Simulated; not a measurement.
Computed results, one entry a study.

```cif
data_rb3sb
_symmetry_space_group_name_H-M 'Pm-3m'
_symmetry_Int_Tables_number 221
_cell_length_a 7.1099
_cell_length_b 7.1099
_cell_length_c 7.1099
_cell_angle_alpha 90.000
_cell_angle_beta 90.000
_cell_angle_gamma 90.000
_cell_volume 359.40
loop_
_atom_site_label
_atom_site_type_symbol
_atom_site_symmetry_multiplicity
_atom_site_Wyckoff_symbol
_atom_site_fract_x
_atom_site_fract_y
_atom_site_fract_z
_atom_site_occupancy
Sb1 Sb 1 a 0.00000 0.00000 0.00000 1
Rb1 Rb 3 d 0.50000 0.00000 0.00000 1
_calc_subject 'Rb3Sb (model cell, started as anti-ReO3 type): phonons and vibrational spectra'
_calc_method 'DFT PBEsol, scalar-relativistic, plane waves, PAW; PAW set soft_1'
_calc_program 'unnamed code'
_calc_settings_of_one_run 'cutoff 420 eV, 6×6×6 k-mesh, 2×2×2 q-mesh, Methfessel-Paxton occupations, smearing width 0.2 eV, PAW set soft 1'
_calc_cost '5 runs, 6.8 min in all on 4 threads of Arm Neoverse V1, shared host (the runs of this entry)'
_calc_notes 'The structure was built from a prototype and need not be the compound’s stable phase. The program’s warnings: eigensolver not converged, phonon interpolation lacks dipole term and unresolved pair at count. With no gap, or one that is small against the smearing, the frequencies hang on the k mesh and the smearing, most of all near Kohn anomalies. Spin-orbit coupling is left out, which can matter for the heavy elements here. The PAW files were made for PBE and serve the other functionals too. A phonon run warned that its eigensolver left some bands unconverged in a pass. The starting cell was built on a prototype and not taken from a measurement, so the phase need not exist. These are harmonic frequencies at zero temperature: anharmonic shifts, linewidths and thermal expansion are left out.'
_calc_space_group_after_relaxation_within_0p01_a 'Pm-3m'
_calc_volume_per_atom '89.9 Å³'
_calc_electronic_character 'no gap on this mesh'
_calc_highest_optical_mode_at_the_zone_centre_no_lo_to_term '104 cm⁻¹'
_calc_lowest_optical_zone_centre_mode '22.4 cm⁻¹'
_calc_lowest_mode_on_the_q_mesh_acoustic_modes_at_gamma_apart '-12.0 cm⁻¹'
_calc_highest_frequency_on_the_path_or_at_a_solved_wavevector '104 cm⁻¹'
_calc_imaginary_modes_on_the_2x2x2_q_mesh 'yes'
```

[Logs are printed without paths, hosts, clocks, repeated set-up lines and the standing remarks that a program may print on its own settings, such as how far it seeks lower states.]

[Hosts, paths, dates, database ids (printed as entryN), source tags and the programs' standing remarks are cut or masked in the printed files.]
